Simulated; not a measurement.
# Te on Nb(110): change of the work function, part 2 of 5

Aim: the work function of Nb(110) at several coverages of Te (hollow site), and the dipole that each adsorbate carries.

Plane-wave DFT, LDA, built-in PAW (the session's first sound run).

So far, work function, upper face (eV): step 2 (the clean slab) 4.69.

## (3) Adsorbate added, k-mesh 6×6×1, coverage 0.25 ML

System of this step: Te/Nb(110). The cell holds 17 atoms: 16 Nb and 1 Te. Cell: a = 5.716 Å, b = 5.716 Å, c = 27.493 Å, α = 90.0°, β = 90.0°, γ = 70.5°. Vacuum lies along c.

The clean slab as it ended is repeated in the plane and the adsorbate is set on one face; the cell's size fixes the coverage, and the k-mesh shrinks with it to keep the sampling density about even. Adsorbate and upper layers relax, since the dipole depends on the height.

Input file input.yaml:

```yaml
crystal:
  lattice:
    - [4.6669047558, -3.3, 0.0]
    - [4.6669047558, 3.3, 0.0]
    - [0.0, 0.0, 27.4929006028]
  atoms:
    - { symbol: Nb, position: [0.0, 0.0, 0.3273572378] }
    - { symbol: Nb, position: [0.25, 0.25, 0.4122319628] }
    - { symbol: Nb, position: [0.0, 0.0, 0.4948507997] }
    - { symbol: Nb, position: [0.25, 0.25, 0.5727825872] }
    - { symbol: Nb, position: [0.0, 0.5, 0.3273572378] }
    - { symbol: Nb, position: [0.25, 0.75, 0.4122319628] }
    - { symbol: Nb, position: [0.0, 0.5, 0.4948507997] }
    - { symbol: Nb, position: [0.25, 0.75, 0.5727825872] }
    - { symbol: Nb, position: [0.5, 0.0, 0.3273572378] }
    - { symbol: Nb, position: [0.75, 0.25, 0.4122319628] }
    - { symbol: Nb, position: [0.5, 0.0, 0.4948507997] }
    - { symbol: Nb, position: [0.75, 0.25, 0.5727825872] }
    - { symbol: Nb, position: [0.5, 0.5, 0.3273572378] }
    - { symbol: Nb, position: [0.75, 0.75, 0.4122319628] }
    - { symbol: Nb, position: [0.5, 0.5, 0.4948507997] }
    - { symbol: Nb, position: [0.75, 0.75, 0.5727825872] }
    - { symbol: Te, position: [0.42, 0.42, 0.6726427622] }
kpoints:
  mp_grid: { grid: [6, 6, 1] }
hamiltonian:
  xc: lda
scf:
  occupations: { method: fermi_dirac, width: 0.1 }
  convergence: { dr2_threshold: 1.0e-08 }
efield:
  axis: 3
  dipole_correction: true
  ramp_position: 0.97
  ramp_width: 0.06
relax:
  f_tol: 0.02
  max_steps: 60
  constraints: [{ sites: [0, 1, 4, 5, 8, 9, 12, 13] }]
output:
  bader: true
  dos: { projected: true, e_range: [-8, 4] }
  write_potential: true
  write_density: true
  volumetric_format: npy
  elf: true
```

Command:

```bash
dft run input.yaml --threads 4 --pin off --max-ram 6144MiB --backend cpu --events-out ev --progress --plain --runs-dir out
```

Numbers of over 12 decimals in the logs are rounded to 6 here.

The log of the run:

```text
[...]
Crystal: 17 atoms, lattice volume = 846.825 Å³
Basis set: ecut = 420 eV, 16595 PW (Γ)
Bands: 135, of which v1, the nominal top of the filled ones, is band 112 counted from 1 (111 counted from 0)
Symmetry: 2 space group operations
[...]
k-points: 13 of 36 (time reversal used)
[...]
SCF iter   1: F=—  HF=-77900.952302 eV  |F-HF|=—  |Δ(HF+E_count)|=         —  Δρ=8.97e-3  dr2=9.72e0  ethr=1.77e-3  p=-0.033 e·Å  D=-7.09e-3 V/Å  ΔV_dip=0.20 eV  dr2_dipole=3.84e-2  V_vac-E_F(+/−)=5.33/5.14 eV  ⟨swp⟩=9.2  Hψ=8662  notcnv=0
[...]
SCF iter   9: F=-77900.615630 eV  HF=-77900.615630 eV  |F-HF|=2.65e-9  |Δ(HF+E_count)|=   2.96e-8  Δρ=5.62e-7  dr2=3.34e-9  ethr=4.46e-12  p=-0.082 e·Å  D=-1.75e-2 V/Å  ΔV_dip=0.48 eV  dr2_dipole=1.77e-10  V_vac-E_F(+/−)=5.27/4.79 eV  ⟨swp⟩=14.8  Hψ=13374  notcnv=0
SCF 1 converged in 9 iterations: F = -77900.615630 eV  dr2 = 3.34e-9
[...]
relax step   1: F+E_penalty+E_count = -77900.61562975 eV  Δ(F+E_penalty+E_count) = +0.000e0 eV  max|allowed force component| = 3.150e0 eV/Å  Δτ_max = 0.0000 Å  (9 SCF iters, accepted)
[...]
SCF iter   9: F=-77901.386798 eV  HF=-77901.386798 eV  |F-HF|=5.82e-10  |Δ(HF+E_count)|=   5.60e-8  Δρ=5.58e-7  dr2=4.07e-9  ethr=4.46e-12  p=-0.052 e·Å  D=-1.11e-2 V/Å  ΔV_dip=0.31 eV  dr2_dipole=5.81e-11  V_vac-E_F(+/−)=5.10/4.79 eV  ⟨swp⟩=9.7  Hψ=13305  notcnv=0
SCF 2 converged in 9 iterations: F = -77901.386798 eV  dr2 = 4.07e-9
relax step   2: F+E_penalty+E_count = -77901.38679809 eV  Δ(F+E_penalty+E_count) = -7.712e-1 eV  max|allowed force component| = 2.497e0 eV/Å  Δτ_max = 0.1949 Å  (9 SCF iters, accepted)
SCF iter   1: F=—  HF=-77901.874542 eV  |F-HF|=—  |Δ(HF+E_count)|=         —  Δρ=3.56e-3  dr2=5.12e-1  ethr=1.83e-3  p=-0.052 e·Å  D=-1.11e-2 V/Å  ΔV_dip=0.31 eV  dr2_dipole=3.62e-2  V_vac-E_F(+/−)=5.10/4.80 eV  ⟨swp⟩=4.5  Hψ=3460  notcnv=0
[...]
SCF iter   9: F=-77901.831755 eV  HF=-77901.831755 eV  |F-HF|=3.68e-9  |Δ(HF+E_count)|=   2.47e-9  Δρ=6.03e-7  dr2=7.64e-9  ethr=4.46e-12  p=-0.030 e·Å  D=-6.46e-3 V/Å  ΔV_dip=0.18 eV  dr2_dipole=2.10e-11  V_vac-E_F(+/−)=4.97/4.79 eV  ⟨swp⟩=8.2  Hψ=13359  notcnv=0
SCF 3 converged in 9 iterations: F = -77901.831755 eV  dr2 = 7.64e-9
relax step   3: F+E_penalty+E_count = -77901.83175473 eV  Δ(F+E_penalty+E_count) = -4.450e-1 eV  max|allowed force component| = 1.075e0 eV/Å  Δτ_max = 0.1950 Å  (9 SCF iters, accepted)
[...]
relax step   4: F+E_penalty+E_count = -77901.99818348 eV  Δ(F+E_penalty+E_count) = -1.664e-1 eV  max|allowed force component| = 4.011e-1 eV/Å  Δτ_max = 0.1947 Å  (9 SCF iters, accepted)
[...]
relax step   5: F+E_penalty+E_count = -77902.07762586 eV  Δ(F+E_penalty+E_count) = -7.944e-2 eV  max|allowed force component| = 2.483e-1 eV/Å  Δτ_max = 0.1990 Å  (9 SCF iters, accepted)
[...]
relax step   6: F+E_penalty+E_count = -77902.11656444 eV  Δ(F+E_penalty+E_count) = -3.894e-2 eV  max|allowed force component| = 1.041e-1 eV/Å  Δτ_max = 0.2000 Å  (9 SCF iters, accepted)
[...]
relax step   7: F+E_penalty+E_count = -77902.12713999 eV  Δ(F+E_penalty+E_count) = -1.058e-2 eV  max|allowed force component| = 3.613e-2 eV/Å  Δτ_max = 0.1600 Å  (9 SCF iters, accepted)
SCF iter   1: F=—  HF=-77902.128386 eV  |F-HF|=—  |Δ(HF+E_count)|=         —  Δρ=4.71e-4  dr2=3.78e-3  ethr=7.77e-6  p=-0.018 e·Å  D=-3.89e-3 V/Å  ΔV_dip=0.11 eV  dr2_dipole=1.54e-4  V_vac-E_F(+/−)=4.90/4.80 eV  ⟨swp⟩=2.6  Hψ=3717  notcnv=0
[...]
SCF iter   7: F=-77902.127883 eV  HF=-77902.127883 eV  |F-HF|=9.31e-10  |Δ(HF+E_count)|=   6.78e-9  Δρ=5.55e-7  dr2=3.77e-9  ethr=4.46e-12  p=-0.018 e·Å  D=-3.84e-3 V/Å  ΔV_dip=0.11 eV  dr2_dipole=1.14e-10  V_vac-E_F(+/−)=4.90/4.80 eV  ⟨swp⟩=11.2  Hψ=13443  notcnv=0
SCF 8 converged in 7 iterations: F = -77902.127883 eV  dr2 = 3.77e-9
relax step   8: F+E_penalty+E_count = -77902.12788296 eV  Δ(F+E_penalty+E_count) = -7.430e-4 eV  max|allowed force component| = 5.624e-3 eV/Å  Δτ_max = 0.0232 Å  (7 SCF iters, accepted)
NSCF: frozen V_eff on 13 k-points
[...]
SCF converged after 7 iterations
Free energy (F): -77902.127883 eV
[...]
Internal energy: -77901.451834 eV  (E = F + TS)
E sigma→0 (E₀):  -77901.789859 eV
Entropy (-TS):   -0.676049 eV (-39.768 meV/atom)
Fermi energy:    3.389813 eV
Dipole field:    D = -0.003829 V/Å  (p = -0.017918 e·Å, saw-weighted, corrected)
Work function:   Φ+ = 4.9028 eV   Φ− = 4.7975 eV
[...]
--- Forces (eV/Å), atoms counted from 1 ---
  atom   1  Nb     0.00028943     0.00000000     0.75319112
  atom   2  Nb     0.07296088     0.00000000    -0.69030373
  atom   3  Nb    -0.00562395     0.00000000    -0.00035918
  atom   4  Nb    -0.00034257     0.00000000    -0.00043572
  atom   5  Nb     0.00020611     0.00005622     0.73338608
  atom   6  Nb    -0.00174012    -0.06233159    -0.80132444
  atom   7  Nb    -0.00071571    -0.00209897     0.00014367
  atom   8  Nb     0.00483700     0.00090147    -0.00048083
  atom   9  Nb     0.00020611    -0.00005622     0.73338608
  atom  10  Nb    -0.00174012     0.06233159    -0.80132444
  atom  11  Nb    -0.00071571     0.00209897     0.00014367
  atom  12  Nb     0.00483700    -0.00090147    -0.00048083
  atom  13  Nb    -0.00000697     0.00000000     0.76223965
  atom  14  Nb    -0.07710426     0.00000000    -0.69061181
  atom  15  Nb     0.00276450     0.00000000     0.00159806
  atom  16  Nb     0.00021481     0.00000000    -0.00040471
  atom  17  Te     0.00165777     0.00000000     0.00136078
  max |Σ_I F_I| component: 2.77e-4 eV/Å
--- Band table (eV; the first three rows and the last of 13) ---
  k-point 0: bands = [... 108 lower, 3.5929, 3.6955, 3.6973, 3.7895, 3.8695, 3.9889, 4.3994, 4.9734, ... 19 higher]
  k-point 1: bands = [... 108 lower, 3.3853, 3.5008, 3.5314, 3.6801, 3.7830, 3.9800, 4.1235, 4.4902, ... 19 higher]
  k-point 2: bands = [... 108 lower, 3.0288, 3.1607, 3.1775, 3.2091, 3.3286, 3.6317, 3.7532, 3.8357, ... 19 higher]
  k-point 12: bands = [... 108 lower, 3.2323, 3.2594, 3.2819, 3.4916, 3.5398, 3.5399, 3.5486, 3.5572, ... 19 higher]
--- Relaxed structure (8 steps of the walk, 8 accepted, 0 SCFs on fresh bases) ---
  F+E_penalty+E_count = -77902.12788296 eV   max|allowed force component| = 5.624e-3 eV/Å
  atoms:
    - { symbol: Nb, position: [0.0, 0.0, 0.3273572378] }
    - { symbol: Nb, position: [0.25, 0.25, 0.4122319628] }
    - { symbol: Nb, position: [-5.275361879092543e-5, -5.275361879092543e-5, 0.492533] }
    - { symbol: Nb, position: [0.252550, 0.252550, 0.574295] }
    - { symbol: Nb, position: [0.0, 0.5, 0.3273572378] }
    - { symbol: Nb, position: [0.25, 0.75, 0.4122319628] }
    - { symbol: Nb, position: [-0.000151749, 0.499939, 0.494787] }
    - { symbol: Nb, position: [0.231853, 0.767703, 0.573750] }
    - { symbol: Nb, position: [0.5, 0.0, 0.3273572378] }
    - { symbol: Nb, position: [0.75, 0.25, 0.4122319628] }
    - { symbol: Nb, position: [0.499939, -0.000151749, 0.494787] }
    - { symbol: Nb, position: [0.767703, 0.231853, 0.573750] }
    - { symbol: Nb, position: [0.5, 0.5, 0.3273572378] }
    - { symbol: Nb, position: [0.75, 0.75, 0.4122319628] }
    - { symbol: Nb, position: [0.499858, 0.499858, 0.495234] }
    - { symbol: Nb, position: [0.747023, 0.747023, 0.574291] }
    - { symbol: Te, position: [0.499580, 0.499580, 0.649412] }
--- Bader charges: 17 sites ---
  site symbol  charge [e]  shift [e]
     0     Nb     -0.0780     0.0000
     1     Nb      0.0800     0.0000
     2     Nb      0.0120     0.0001
     3     Nb      0.1279     0.0000
     4     Nb     -0.0798     0.0000
     5     Nb      0.0698     0.0000
     6     Nb      0.0597     0.0000
     7     Nb      0.1125     0.0001
     8     Nb     -0.0797     0.0000
     9     Nb      0.0698     0.0000
    10     Nb      0.0597     0.0000
    11     Nb      0.1124     0.0001
    12     Nb     -0.0692     0.0000
    13     Nb      0.0799     0.0000
    14     Nb      0.0830     0.0000
    15     Nb      0.1273     0.0000
    16     Te     -0.6873     0.0002
  estimated error of the sums over rays = 7.4e-4 e
```

Run time: 5.9 min. Hardware: 4 threads of Arm Neoverse V2, shared host; peak memory 3 GiB.

Relaxation path:

```tsv
step	energy less that of the first step (eV)	largest force component (eV/Å)
1	0.0000	3.1497
2	-0.7712	2.4969
3	-1.2161	1.0751
4	-1.3826	0.4011
5	-1.4620	0.2483
6	-1.5009	0.1041
7	-1.5115	0.0361
8	-1.5123	0.0056
```

The run keeps the 2 symmetry operations that it works with, so distortions that break them were not tested.

The atoms that moved most (Å):

```tsv
atom	dx	dy	dz	length
Te17	0.743	0.000	-0.639	0.980
Nb12	-0.002	-0.118	0.027	0.121
Nb8	-0.002	0.118	0.027	0.121
Nb3	0.000	0.000	-0.064	0.064
Nb16	-0.028	0.000	0.041	0.050
Nb4	0.024	0.000	0.042	0.048
Nb15	-0.001	0.000	0.011	0.011
```

The relaxed structure:

```xyz
17
Lattice="4.6669 -3.3000 0.0000 4.6669 3.3000 0.0000 0.0000 0.0000 27.4929" Properties=species:S:1:pos:R:3
Nb    0.0000    0.0000    9.0000
Nb    2.3335    0.0000   11.3335
Nb   -0.0005    0.0000   13.5411
Nb    2.3573    0.0000   15.7890
Nb    2.3335    1.6500    9.0000
Nb    4.6669    1.6500   11.3335
Nb    2.3325    1.6503   13.6031
Nb    4.6648    1.7683   15.7741
Nb    2.3335   -1.6500    9.0000
Nb    4.6669   -1.6500   11.3335
Nb    2.3325   -1.6503   13.6031
Nb    4.6648   -1.7683   15.7741
Nb    4.6669    0.0000    9.0000
Nb    7.0004    0.0000   11.3335
Nb    4.6656    0.0000   13.6154
Nb    6.9726    0.0000   15.7889
Te    4.6630    0.0000   17.8542
```

Numbers from this step:

| Quantity | Value |
| --- | --- |
| energy at zero smearing | -77901.7899 eV |
| work function, upper face | 4.903 eV |
| work function, lower face | 4.798 eV |
| dipole along the normal | -0.01792 e·Å |
| step between the vacuum levels | 0.1053 eV |

Running mean over 2.333 Å of the planar mean; the ramp of the sawtooth is left out. The electron's electrostatic potential energy less the Fermi level by z:

```tsv
z (Å)	electron's electrostatic potential energy less the Fermi level (eV)
3.5	4.80
4.0	4.80
4.5	4.79
5.0	4.78
5.5	4.74
6.0	4.61
6.5	4.22
7.0	3.07
7.5	-0.287
8.0	-5.66
8.5	-9.67
9.0	-10.9
9.5	-10.9
10.0	-10.8
10.5	-10.7
11.0	-10.8
11.5	-10.9
12.0	-11.3
12.5	-11.6
13.0	-11.2
13.5	-10.9
14.0	-11.4
14.5	-12.1
15.0	-12.1
15.5	-11.4
16.0	-11.0
16.5	-9.02
17.0	-4.28
17.5	0.00399
18.0	2.03
18.5	3.08
19.0	3.69
19.5	4.16
20.0	4.68
20.5	4.85
21.0	4.89
21.5	4.90
22.0	4.90
22.5	4.90
23.0	4.90
23.5	4.90
24.0	4.90
```

The density of states has structure finer than the step of the table below, so its rows give means over 0.2 eV, whole bins alone (the curve runs from -8 to 1.71 eV). Peaks (eV: height): -2.56: 28.0, -1.89: 30.8, -1.59: 40.6, -1.41: 45.5, -1.32: 39.0, -0.45: 32.7, -0.21: 31.5.

Table of density of states by energy, zero at the Fermi level; means over each step:

```tsv
energy (eV)	density of states (states/eV a cell)
-5.8	0
-5.6	0.0524
-5.4	0.903
-5.2	0.927
-5.0	1.05
-4.8	1.12
-4.6	1.34
-4.4	2.61
-4.2	2.93
-4.0	4.39
-3.8	6.01
-3.6	15.4
-3.4	17.9
-3.2	17.9
-3.0	20.7
-2.8	21.5
-2.6	23.0
-2.4	21.3
-2.2	16.5
-2.0	15.3
-1.8	18.2
-1.6	28.2
-1.4	32.7
-1.2	21.0
-1.0	22.9
-0.8	19.9
-0.6	26.5
-0.4	27.8
-0.2	25.4
0.0	19.8
0.2	19.2
0.4	14.9
0.6	12.1
0.8	12.1
1.0	11.0
1.2	12.9
1.4	14.3
1.6	15.5
```

Projected DOS per atom over height of the atomic layer and energy from the Fermi level. Layers: Nb4 Nb4 Nb4 Nb4 Te from below.

Values in states/eV, 22 rows by 5 columns, each cell a mean:
```
1.26 0.63 0.53 0.93 0.24
0.97 0.56 0.46 0.77 0.20
1.00 0.53 0.49 0.88 0.23
1.42 0.90 0.85 1.26 0.29
2.03 1.31 1.28 1.61 0.45
1.82 1.21 1.23 1.37 0.57
1.67 1.38 1.30 1.35 0.47
1.45 1.77 1.78 1.30 1.10
0.80 0.76 0.92 1.16 1.17
1.43 1.39 1.17 1.12 0.98
0.93 1.49 1.35 0.99 1.77
0.55 1.03 1.28 1.01 1.87
0.21 0.31 0.42 0.62 1.14
0.14 0.16 0.16 0.19 0.26
0.05 0.10 0.10 0.06 0.05
0.04 0.09 0.09 0.03 0.03
0.01 0.03 0.02 0.01 0.01
0.00 0.00 0.00 0.00 0.00
0.00 0.00 0.00 0.00 0.00
0.00 0.00 0.00 0.00 0.00
0.00 0.00 0.00 0.00 0.00
0.00 0.00 0.00 0.00 0.00
```
Columns: height of the atomic layer (Å) from 9 to 17.9 (not evenly spaced); rows upwards: energy from the Fermi level (eV) from -7.96 to 1.65.

ELF in the ca plane at fractional y = 0.500, with atoms of Nb and Te within 0.2 Å of it. It is the smooth field of the valence electrons, not physical close to the nuclei.

Ten even steps from '0' (0.00) to '9' (0.80), each cell a mean:
```
77844544442686873454344310000000000000000000
88534533443378742443333321110000000000000000
43345433355333334433333445443210000000000000
33455433356432345543335677887531000000000000
44335433355333334543246776789863100000000000
88534533443378742443357644579974200000000000
67843544442686873344356410269985210000000000
46843544442784783354465300168986310000000000
88734543442588862443356521379985200000000000
66334433454246533443347655689874200000000000
33345433355432235543236777888742100000000000
33345433355432335543334566665421000000000000
66334433444246533443333333321100000000000000
89734543442589962443333321000000000000000000
45843654542783783454444310000000000000000000
```
Columns run along c (16.0 Å, from fractional 0.32 to 0.90 of the cell), rows up along a (5.7 Å). Atoms in or near the plane, at fractional coordinates: Nb at (0.33, 0.00), Nb at (0.49, 0.00), Nb at (0.33, 0.50), Nb at (0.50, 0.50), Te at (0.65, 0.50).

Valence density in the ca plane at fractional y = 0.500, with atoms of Nb and Te within 0.2 Å of it. It is the smooth field of the valence electrons, not physical close to the nuclei.

Values in units of 1e0 e/Å³, 8 rows by 16 columns, each cell a mean:
```
3.4 0.5 0.2 0.3 2.6 2.3 0.3 0.2 0.1 0.0 0.0 0.0 0.0 0.0 0.0 0.0
0.5 0.2 0.3 0.2 0.4 0.4 0.3 0.2 0.1 0.1 0.0 0.0 0.0 0.0 0.0 0.0
0.9 0.3 0.3 0.2 0.7 0.6 0.2 0.2 0.5 0.7 0.1 0.0 0.0 0.0 0.0 0.0
4.2 0.6 0.2 0.3 3.2 2.9 0.2 0.2 2.8 7.6 0.3 0.0 0.0 0.0 0.0 0.0
3.5 0.5 0.2 0.3 2.6 2.3 0.2 0.2 2.0 5.2 0.3 0.0 0.0 0.0 0.0 0.0
0.5 0.2 0.3 0.2 0.4 0.4 0.2 0.2 0.3 0.4 0.1 0.0 0.0 0.0 0.0 0.0
0.9 0.3 0.3 0.2 0.7 0.6 0.3 0.2 0.1 0.1 0.0 0.0 0.0 0.0 0.0 0.0
4.2 0.6 0.2 0.3 3.2 2.9 0.3 0.2 0.1 0.0 0.0 0.0 0.0 0.0 0.0 0.0
```
Columns run along c (16.0 Å, from fractional 0.32 to 0.90 of the cell), rows up along a (5.7 Å). Atoms in or near the plane, at fractional coordinates: Nb at (0.33, 0.00), Nb at (0.49, 0.00), Nb at (0.33, 0.50), Nb at (0.50, 0.50), Te at (0.65, 0.50).

Electrostatic potential energy in the ca plane at fractional y = 0.500, with atoms of Nb and Te within 0.2 Å of it. With pseudopotentials it is smooth inside the atoms' cores, unlike the true potential.

Ten even steps from '0' (-67 eV) to '9' (8 eV), each cell a mean:
```
00279999998500048999999999999999999999999999
33689999999743468999999999999999999999999999
77899999999987889999999999999999999999999999
89999998999998999999999999999999999999999999
77899999999987889999999877899999999999999999
33689999999743468999998778779999999999999999
00279999998510037999997799978999999999999999
00269999998400037999997899978999999999999999
11479999998620158999998799878999999999999999
56789999999865689999999777789999999999999999
88999999999988899999999988999999999999999999
88999999999988899999999999999999999999999999
56789999999865689999999999999999999999999999
01479999998620158999999999999999999999999999
00169999998400037999999999999999999999999999
```
Columns run along c (16.0 Å, from fractional 0.32 to 0.90 of the cell; values clipped at the 3rd and 97th percentile), rows up along a (5.7 Å). Atoms in or near the plane, at fractional coordinates: Nb at (0.33, 0.00), Nb at (0.49, 0.00), Nb at (0.33, 0.50), Nb at (0.50, 0.50), Te at (0.65, 0.50).

The relaxation took 8 steps and lowered the energy by 1.5 eV; the largest force on the free atoms ends at 0.0056 eV/Å.

By hand: a sheet of dipoles makes a step −p/(ε₀A) in the electron's potential. With e/ε₀ = 180.95 V·Å, p = -0.01792 e·Å and A = 30.80 Å², that is −180.95 × (-0.01792) / 30.80 = +0.105 eV, and the two vacuum levels of the run differ by +0.105 eV.

The covered face has 4.90 eV, +0.21 eV against the clean one; the bare back face has moved by +0.01 eV, a measure of how thin the slab is.

[end of part 2 of 5]

[Logs are printed without paths, hosts, clocks, repeated set-up lines and the standing remarks that a program may print on its own settings, such as how far it seeks lower states.]

[Hosts, paths, dates, database ids (printed as entryN), source tags and the programs' standing remarks are cut or masked in the printed files.]

[Maps of the electrostatic potential energy from the program leave out the sawtooth potential of an applied field or a dipole correction, so their vacuum need not be flat; planar profiles and work functions include it.]

[The density of states shown here was stored with 400 of the rows of the run's finer table, so its peaks can read low, often by over a quarter, or be missed, and its means over a window can be off by a tenth or more.]
